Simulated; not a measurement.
# Co(0001) / 5 layers hBN / Co(0001): current against voltage, part 3 of 3

Aim: the current through Co(0001) / 5 layers hBN / Co(0001) against voltage, with the density solved under bias.

unnamed code; plane-wave DFT, PBE+D3(BJ), PAW files, collinear spin; relaxation of a short slab with its lowest layers held (the session's first sound run).

So far. Step 2 (Relaxing the junction's middle): The largest force component on a free atom ends at 0.010 eV/Å, under the tolerance of 0.03, after 10 steps. Step 3 (Current against voltage): The biased cycles converged, and the potential of a lead differs from one period to the next by at most 22 meV, within some hundredths of an eV as wanted.

### 5. The sweep with antiparallel moments

The upper electrode's moments are turned round and all else is kept, so that majority electrons of one side must enter minority states of the other.

This step: plane-wave DFT, PBE, PAW files, collinear spin; density and current solved under bias between two reservoirs (Landauer), middle relaxed in a short slab, bulk layers laid on.

File input.yaml:

```yaml
crystal:
  lattice:
    - [2.5054, 0.0, 0.0]
    - [-1.2527, 2.1697400466, 0.0]
    - [0.0, 0.0, 77.8753828855]
  atoms:
    - { symbol: Co, position: [0.0, 0.0, 0.0898871985], spin: 2.0 }
    - { symbol: Co, position: [0.3333333333, 0.6666666667, 0.1161426071], spin: 2.0 }
    - { symbol: Co, position: [0.0, 0.0, 0.1423980158], spin: 2.0 }
    - { symbol: Co, position: [0.3333333333, 0.6666666667, 0.1686534244], spin: 2.0 }
    - { symbol: Co, position: [0.0, 0.0, 0.194908833], spin: 2.0 }
    - { symbol: Co, position: [0.3333333333, 0.6666666667, 0.2211642417], spin: 2.0 }
    - { symbol: Co, position: [0.0, 0.0, 0.2474196503], spin: 2.0 }
    - { symbol: Co, position: [0.3333333333, 0.6666666667, 0.2736750589], spin: 2.0 }
    - { symbol: Co, position: [0.0, 0.0, 0.2999304676], spin: 2.0 }
    - { symbol: Co, position: [0.3333333333, 0.6666666667, 0.3261858762], spin: 2.0 }
    - { symbol: Co, position: [0.0, 0.0, 0.3524412848], spin: 2.0 }
    - { symbol: Co, position: [0.3333333333, 0.6666666667, 0.3781303175], spin: 2.0 }
    - { symbol: Co, position: [0.0, 0.0, 0.4028491323], spin: 2.0 }
    - { symbol: "N", position: [0.0, 0.0, 0.4299700916] }
    - { symbol: B, position: [0.3333333333, 0.6666666667, 0.4283838135] }
    - { symbol: "N", position: [0.3333333333, 0.6666666667, 0.470495284] }
    - { symbol: B, position: [0.0, 0.0, 0.4704922522] }
    - { symbol: "N", position: [0.0, 0.0, 0.5128706678] }
    - { symbol: B, position: [0.3333333333, 0.6666666667, 0.5128697294] }
    - { symbol: "N", position: [0.3333333333, 0.6666666667, 0.5552171772] }
    - { symbol: B, position: [0.0, 0.0, 0.5552178498] }
    - { symbol: "N", position: [0.0, 0.0, 0.5957265438] }
    - { symbol: B, position: [0.3333333333, 0.6666666667, 0.5973163345] }
    - { symbol: Co, position: [0.0, 0.0, 0.6228648578], spin: -2.0 }
    - { symbol: Co, position: [0.3333333333, 0.6666666667, 0.6475587152], spin: -2.0 }
    - { symbol: Co, position: [0.0, 0.0, 0.6738141238], spin: -2.0 }
    - { symbol: Co, position: [0.3333333333, 0.6666666667, 0.7000695324], spin: -2.0 }
    - { symbol: Co, position: [0.0, 0.0, 0.7263249411], spin: -2.0 }
    - { symbol: Co, position: [0.3333333333, 0.6666666667, 0.7525803497], spin: -2.0 }
    - { symbol: Co, position: [0.0, 0.0, 0.7788357583], spin: -2.0 }
    - { symbol: Co, position: [0.3333333333, 0.6666666667, 0.805091167], spin: -2.0 }
    - { symbol: Co, position: [0.0, 0.0, 0.8313465756], spin: -2.0 }
    - { symbol: Co, position: [0.3333333333, 0.6666666667, 0.8576019842], spin: -2.0 }
    - { symbol: Co, position: [0.0, 0.0, 0.8838573929], spin: -2.0 }
    - { symbol: Co, position: [0.3333333333, 0.6666666667, 0.9101128015], spin: -2.0 }
magnetization:
  spin_polarized: true
kpoints:
  mp_grid: { grid: [9, 9, 1] }
hamiltonian:
  xc: pbe
scf:
  occupations: { method: fermi_dirac, width: 0.1 }
  max_iter: 80
output:
  current_voltage:
    leads: [[4, 6], [29, 31]]
    bias: [0.25, 0.5, 1.0]
    kmesh: [24, 24]
    de: 0.036
    electrode_ends: [12, 23]
  write_potential: true
  write_density: true
  volumetric_format: npy
```

Launch:

```console
> dft run input.yaml --threads 4 --pin off --max-ram 15360MiB --backend cpu --events-out ev --progress --plain --runs-dir out
```

Numbers of over 12 decimals in the logs are rounded to 6 here.

What it wrote:

```text
[...]
Crystal: 35 atoms, lattice volume = 423.336 Å³
Basis set: ecut = 420 eV, 8235 PW (Γ)
Bands: 309, of which v1, the nominal top of the filled ones, is band 233 counted from 1 (232 counted from 0)
Symmetry: 6 space group operations
[...]
k-points: 12 of 81 (time reversal used)
[...]
Starting moments: Σ|m| = 50 μB on 25 of 35 sites
[...]
SCF iter   1: F=—  HF=-130861.787242 eV  |F-HF|=—  |Δ(HF+E_count)|=         —  Δρ=6.26e-2 (↑6.26e-2 ↓6.25e-2)  dr2=7.64e1  dr2_m=1.10e0  M=1.643 μB ∫|m|=45.677 μB  β_m=0.30  ethr=3.10e-3  ⟨swp⟩=6.1  Hψ=28992  notcnv=0  defer=527
[...]
SCF iter  17: F=-130863.295150 eV  HF=-130863.295150 eV  |F-HF|=8.53e-9  |Δ(HF+E_count)|=   3.14e-9  Δρ=4.51e-7 (↑4.49e-7 ↓4.51e-7)  dr2=8.64e-9  dr2_m=3.03e-10  M=1.594 μB ∫|m|=43.995 μB  ethr=8.28e-12  ⟨swp⟩=10.5  Hψ=36963  notcnv=0
SCF 1 converged in 17 iterations: F = -130863.295150 eV  dr2 = 8.64e-9
[...]
bias +0 V, iteration  1: dr2 1.74e-1 eV, mean Fermi level 12.7967 eV
bias +0 V, iteration  2: dr2 6.70e-2 eV, mean Fermi level 12.7980 eV
bias +0 V, iteration  3: dr2 7.70e-3 eV, mean Fermi level 12.7963 eV
bias +0 V, iteration  4: dr2 3.79e-3 eV, mean Fermi level 12.8007 eV
bias +0 V, iteration  5: dr2 1.82e-3 eV, mean Fermi level 12.7974 eV
bias +0 V, iteration  6: dr2 3.26e-4 eV, mean Fermi level 12.7979 eV
bias +0 V, iteration  7: dr2 4.17e-5 eV, mean Fermi level 12.7979 eV
bias +0 V, iteration  8: dr2 1.28e-5 eV, mean Fermi level 12.7982 eV
bias +0 V, iteration  9: dr2 7.05e-6 eV, mean Fermi level 12.7983 eV
bias +0 V, iteration 10: dr2 4.60e-6 eV, mean Fermi level 12.7983 eV
bias +0 V, iteration 11: dr2 7.46e-7 eV, mean Fermi level 12.7983 eV
bias +0 V, iteration 12: dr2 2.11e-7 eV, mean Fermi level 12.7983 eV
bias +0 V, iteration 13: dr2 3.41e-8 eV, mean Fermi level 12.7983 eV
bias +0.25 V, iteration  1: dr2 4.27e2 eV, mean Fermi level 12.7920 eV
bias +0.25 V, iteration  2: dr2 1.56e2 eV, mean Fermi level 12.7957 eV
bias +0.25 V, iteration  3: dr2 1.09e0 eV, mean Fermi level 12.7942 eV
bias +0.25 V, iteration  4: dr2 7.01e-2 eV, mean Fermi level 12.7931 eV
bias +0.25 V, iteration  5: dr2 1.33e-1 eV, mean Fermi level 12.7981 eV
bias +0.25 V, iteration  6: dr2 3.85e-3 eV, mean Fermi level 12.7944 eV
bias +0.25 V, iteration  7: dr2 1.62e-2 eV, mean Fermi level 12.7958 eV
bias +0.25 V, iteration  8: dr2 2.00e-3 eV, mean Fermi level 12.7944 eV
bias +0.25 V, iteration  9: dr2 3.81e-3 eV, mean Fermi level 12.7951 eV
bias +0.25 V, iteration 10: dr2 1.48e-4 eV, mean Fermi level 12.7949 eV
bias +0.25 V, iteration 11: dr2 5.14e-5 eV, mean Fermi level 12.7951 eV
bias +0.25 V, iteration 12: dr2 1.81e-5 eV, mean Fermi level 12.7949 eV
bias +0.25 V, iteration 13: dr2 5.14e-5 eV, mean Fermi level 12.7950 eV
bias +0.25 V, iteration 14: dr2 2.92e-6 eV, mean Fermi level 12.7949 eV
bias +0.25 V, iteration 15: dr2 5.77e-6 eV, mean Fermi level 12.7950 eV
bias +0.25 V, iteration 16: dr2 1.04e-6 eV, mean Fermi level 12.7950 eV
bias +0.25 V, iteration 17: dr2 1.07e-7 eV, mean Fermi level 12.7950 eV
bias +0.25 V, iteration 18: dr2 1.57e-7 eV, mean Fermi level 12.7950 eV
bias +0.25 V, iteration 19: dr2 1.18e-7 eV, mean Fermi level 12.7950 eV
bias +0.25 V, iteration 20: dr2 2.73e-9 eV, mean Fermi level 12.7950 eV
bias +0.5 V, iteration  1: dr2 5.51e-6 eV, mean Fermi level 12.7917 eV
bias +0.5 V, iteration  2: dr2 4.21e-7 eV, mean Fermi level 12.7916 eV
bias +0.5 V, iteration  3: dr2 1.23e-6 eV, mean Fermi level 12.7916 eV
bias +0.5 V, iteration  4: dr2 9.65e-7 eV, mean Fermi level 12.7916 eV
bias +0.5 V, iteration  5: dr2 1.03e-7 eV, mean Fermi level 12.7916 eV
bias +0.5 V, iteration  6: dr2 5.93e-8 eV, mean Fermi level 12.7916 eV
bias +1 V, iteration  1: dr2 4.08e-5 eV, mean Fermi level 12.7849 eV
bias +1 V, iteration  2: dr2 5.96e-5 eV, mean Fermi level 12.7851 eV
bias +1 V, iteration  3: dr2 2.52e-5 eV, mean Fermi level 12.7852 eV
bias +1 V, iteration  4: dr2 7.54e-5 eV, mean Fermi level 12.7852 eV
bias +1 V, iteration  5: dr2 8.77e-6 eV, mean Fermi level 12.7853 eV
bias +1 V, iteration  6: dr2 3.94e-6 eV, mean Fermi level 12.7853 eV
bias +1 V, iteration  7: dr2 1.05e-7 eV, mean Fermi level 12.7853 eV
bias +1 V, iteration  8: dr2 1.56e-8 eV, mean Fermi level 12.7853 eV
transmission: 696 of 6954 steps passed
transmission: 1396 of 6954 steps passed
[...]
transmission: 6954 of 6954 steps passed
[...]
SCF converged after 17 iterations
Magnetization: 1.5942 μB (233.2971 up, 231.7029 down)
Absolute magnetization: 44.0102 μB (∫|ρ↑−ρ↓|, with the PAW one-centre terms)
[...]
Per-site moments (μB) at R_I (Å): [(1.771804, 1.033141), (1.690388, 1.033141), (1.651651, 1.033141), (1.660292, 1.033141), (1.656216, 1.033141), (1.654365, 1.033141), (1.657714, 1.033141), (1.661832, 1.033141), (1.655796, 1.033141), (1.665169, 1.033141), (1.644963, 1.018342), (1.634186, 0.993253), (1.566458, 0.871223), (0.00704805, 0.598850), (-0.00931956, 0.598850), (0.000442078, 0.596679), (-4.02411768120296e-5, 0. [...]
Free energy (F): -130863.295150 eV
[...]
Internal energy: -130862.477709 eV  (E = F + TS)
E sigma→0 (E₀):  -130862.886429 eV
Entropy (-TS):   -0.817441 eV (-23.355 meV/atom)
Fermi energy:    12.793870 eV
[...]
--- Band table (eV; the first three rows and the last of 24) ---
  k-point 0 ↑: bands = [... 229 lower, 11.9022, 11.9197, 11.9197, 11.9433, 11.9433, 11.9888, 11.9888, 12.0714, ... 72 higher]
  k-point 1 ↑: bands = [... 229 lower, 11.9930, 12.0037, 12.0358, 12.0555, 12.0744, 12.0808, 12.1120, 12.1663, ... 72 higher]
  k-point 2 ↑: bands = [... 229 lower, 12.2161, 12.2230, 12.2309, 12.2816, 12.3540, 12.4380, 12.5256, 12.5925, ... 72 higher]
  k-point 11 ↓: bands = [... 229 lower, 13.4260, 13.5311, 13.6234, 13.6482, 13.6587, 13.6749, 13.7013, 13.7148, ... 72 higher]
--- Current–voltage curve ---
[...]
electrodes : end at 31.37 and 48.51 Å
  density    : 338 bands, filled at a thermal energy of 1.000e-1 eV; current at 300 K
[...]
+1    4.7790e-11          4.7034e-11           4.7884e-11      1.3887e-10     +0.998           4.15e-3           21.8   8
  At 0 V the conductance is 3.1220e-11 S, 5.7432e8 S/m².
```

Elapsed: 50 min, on 4 threads of Arm Neoverse V1, shared host; peak memory 4.9 GiB.

Numbers from this step:

- magnetization: 1.594 μB
- conductance at 0 V: 5.74e8 S/m²
- conductance at 0 V per cell: 4.03e-7 G₀
- current at 0.25 V: 8.22e-12 A
- current at 0.5 V: 1.71e-11 A
- current at 1 V: 4.78e-11 A
- I/V at the lowest positive bias, per cell: 4.24e-7 G₀

Cell area 5.436 Å². Table of current through one cell by bias:

```tsv
bias (V)	I (pA)	current ampere up (pA)	current_ampere down (pA)
0.000	0	0	0
0.250	8.22	4.66	3.55
0.500	17.1	11.7	5.37
1.000	47.8	36.0	11.8
```

Curves for up to five of the biases; the window between the two Fermi levels is ±V/2. Table of transmission per spin, zone mean, spin up by energy, zero at the mean Fermi level; read off at these points:

```tsv
energy (eV)	0 V	0.25 V	0.5 V	1 V
-0.792	-	-	-	2.8e-7
-0.720	-	-	-	1.8e-7
-0.648	-	-	-	2.4e-7
-0.540	-	-	3.7e-7	2.1e-7
-0.468	-	-	4.0e-7	3.1e-7
-0.396	-	2.7e-7	4.4e-7	3.4e-7
-0.324	-	4.3e-7	4.4e-7	4.5e-7
-0.252	3.7e-7	4.5e-7	3.8e-7	4.4e-7
-0.144	4.6e-7	4.0e-7	4.3e-7	6.4e-7
-0.072	4.8e-7	4.2e-7	4.8e-7	7.1e-7
0.000	4.2e-7	4.8e-7	5.5e-7	8.8e-7
0.072	4.5e-7	5.2e-7	6.8e-7	1.0e-6
0.144	5.4e-7	6.0e-7	7.5e-7	1.0e-6
0.252	6.0e-7	8.2e-7	9.9e-7	9.5e-7
0.324	-	8.9e-7	1.2e-6	1.4e-6
0.396	-	1.1e-6	1.2e-6	1.7e-6
0.468	-	-	7.5e-7	4.0e-6
0.540	-	-	1.2e-6	2.2e-6
0.648	-	-	-	2.5e-6
0.720	-	-	-	2.6e-6
0.792	-	-	-	2.8e-6
```

Curves for up to five of the biases; the window between the two Fermi levels is ±V/2. The transmission per spin, zone mean, spin down by energy, zero at the mean Fermi level; read off at these points:

```tsv
energy (eV)	0 V	0.25 V	0.5 V	1 V
-0.792	-	-	-	3.9e-7
-0.684	-	-	-	3.6e-7
-0.576	-	-	-	3.5e-7
-0.468	-	-	3.0e-7	4.6e-7
-0.324	-	1.4e-7	2.7e-7	4.7e-7
-0.216	4.7e-7	9.4e-8	7.5e-8	2.8e-7
-0.108	3.5e-7	3.5e-7	1.0e-7	2.4e-7
0.000	3.6e-7	3.7e-7	3.5e-7	7.9e-8
0.108	4.5e-7	3.6e-7	3.7e-7	1.7e-7
0.216	5.6e-7	4.4e-7	3.9e-7	2.6e-7
0.324	-	5.6e-7	4.4e-7	3.6e-7
0.468	-	-	5.9e-7	4.1e-7
0.576	-	-	-	4.7e-7
0.684	-	-	-	6.0e-7
0.792	-	-	-	7.6e-7
```

Table of open channels of the leads at 0 V, zone mean by energy, zero at the Fermi level:

```tsv
energy (eV)	channels left up	channels_left down	channels right up	channels_right down
-0.288	0.531	1.23	1.23	0.531
-0.252	0.531	1.26	1.26	0.531
-0.216	0.573	1.27	1.27	0.531
-0.180	0.594	1.27	1.27	0.594
-0.144	0.562	1.29	1.29	0.562
-0.108	0.583	1.28	1.28	0.583
-0.072	0.583	1.23	1.23	0.583
-0.036	0.583	1.30	1.30	0.583
0.000	0.583	1.26	1.26	0.583
0.036	0.583	1.32	1.32	0.583
0.072	0.573	1.27	1.27	0.573
0.108	0.573	1.31	1.31	0.573
0.144	0.562	1.31	1.31	0.562
0.180	0.542	1.24	1.24	0.542
0.216	0.562	1.24	1.24	0.562
0.252	0.604	1.24	1.24	0.604
0.288	0.604	1.20	1.20	0.604
```

The Hartree potential energy less that at 0 V, planar mean by z:

```tsv
z (Å)	0.25 V (eV)	0.5 V (eV)	1 V (eV)
0	-0.00317	-0.00581	-0.0146
2	0.0441	0.0889	0.177
4	0.0909	0.182	0.366
6	0.122	0.245	0.489
8	0.122	0.243	0.487
10	0.122	0.243	0.487
12	0.122	0.243	0.487
14	0.122	0.243	0.487
16	0.122	0.243	0.487
18	0.121	0.243	0.486
20	0.122	0.243	0.487
22	0.122	0.243	0.487
24	0.122	0.243	0.487
26	0.122	0.243	0.487
28	0.122	0.243	0.487
30	0.122	0.243	0.486
32	0.121	0.241	0.483
34	0.111	0.221	0.443
36	0.0619	0.124	0.248
38	0.0368	0.0737	0.148
40	-0.00375	-0.00744	-0.0141
42	-0.0471	-0.0940	-0.187
44	-0.0700	-0.140	-0.279
46	-0.118	-0.237	-0.473
48	-0.128	-0.255	-0.510
50	-0.128	-0.256	-0.512
52	-0.128	-0.257	-0.513
54	-0.128	-0.257	-0.513
56	-0.128	-0.256	-0.513
58	-0.128	-0.255	-0.511
60	-0.128	-0.255	-0.510
62	-0.128	-0.256	-0.512
64	-0.128	-0.257	-0.513
66	-0.128	-0.257	-0.513
68	-0.129	-0.257	-0.512
70	-0.128	-0.256	-0.510
72	-0.128	-0.257	-0.516
74	-0.0937	-0.187	-0.383
76	-0.0472	-0.0941	-0.194
```

The conductance at 0 V is 5.7e8 S/m², 45 % under the 1.0e9 S/m² of the last finished run.

### 6. Differences of the sweep

This step: plane-wave DFT, PBE, PAW files, collinear spin; density and current solved under bias between two reservoirs (Landauer), differences of the sweep.

The dI/dV by differences by bias:

```tsv
bias (V)	dI/dV by differences (G0 a cell)
0.125	4.2e-7
0.375	4.6e-7
0.750	7.9e-7
```

### 7. Magnetoresistance at zero bias

This step: plane-wave DFT, PBE, PAW files, collinear spin; density and current solved under bias between two reservoirs (Landauer), middle relaxed in a short slab, bulk layers laid on; (parallel - antiparallel) / antiparallel.

Numbers from this step:

```
parallel                 : 1.04e9
antiparallel             : 5.74e8
tunnel magnetoresistance : 80.21 %
```

The parallel state passes 1.80 times what the antiparallel one does.

### 8. Magnetoresistance at 0.5 V

Numbers from this step:

```yaml
parallel: 2.68e-11
antiparallel: 1.71e-11
tunnel_magnetoresistance: 56.36 %
```

The parallel state passes 1.56 times what the antiparallel one does.

### 9. Magnetoresistance at 1 V

Numbers from this step:

| Property | Result |
| --- | --- |
| parallel | 5.16e-11 |
| antiparallel | 4.78e-11 |
| tunnel magnetoresistance | 7.915 % |

The parallel state passes 1.08 times what the antiparallel one does.

### 10. Results

| Item | Value |
| --- | --- |
| conductance at 0 V, parallel moments | 1.0e9 S/m² |
| current density at 0.25 V, parallel moments | 2.53e8 A/m² |
| current density at 0.5 V, parallel moments | 4.92e8 A/m² |
| current density at 1 V, parallel moments | 9.49e8 A/m² |
| voltage drop at 1 V, parallel moments | 0.998 V |
| tunnel magnetoresistance (at zero bias) | 80.2 % |
| tunnel magnetoresistance (of the current at 0.5 V) | 56.4 % |
| tunnel magnetoresistance (of the current at 1 V) | 7.92 % |

**Reading.** With parallel moments the junction passes 9.5e8 A/m² at 1 V and has a conductance of 1.0e9 S/m² at 0 V; the magnetoresistance at zero bias is 80 %. With 7.3e-7 G0 per surface cell the junction is in the tunnelling regime. 99.8 % of the bias falls between the cuts in the two leads at 1 V, the rest at the reservoirs. I/V changes by a factor of 0.94 from 0.25 to 1 V: the curve is close to ohmic. The program's estimate of what unresolved edges and levels may hide is 30 times the current at worst; it passes a fifth at 0.25, 0.5 and 1 V, so those currents, and ratios taken from them, are uncertain by as much. On every other k-point the current of the parallel run differs by up to 1.4 % (at 0.5 V), a sign, though no proof, that the mesh serves. On every other k-point the current of the antiparallel run differs by up to 2.9 % (at 0.25 V), a sign, though no proof, that the mesh serves. There the estimate for unresolved edges and levels reaches 4.2 times the current. The magnetoresistance goes from 80 % at zero bias to 7.9 % at the largest bias. Spin flips, magnons and disorder, which lower it in experiments, are absent. A semilocal functional makes the barrier's gap too small, which is expected to leave the current too high. One magnetic start was tried for each arrangement, and the two spins conduct in parallel without mixing. The hBN is strained by 0.056 % in plane.

[Logs are printed without paths, hosts, clocks, repeated set-up lines and the standing remarks that a program may print on its own settings, such as how far it seeks lower states.]

[Hosts, paths, dates, database ids (printed as entryN), source tags and the programs' standing remarks are cut or masked in the printed files.]
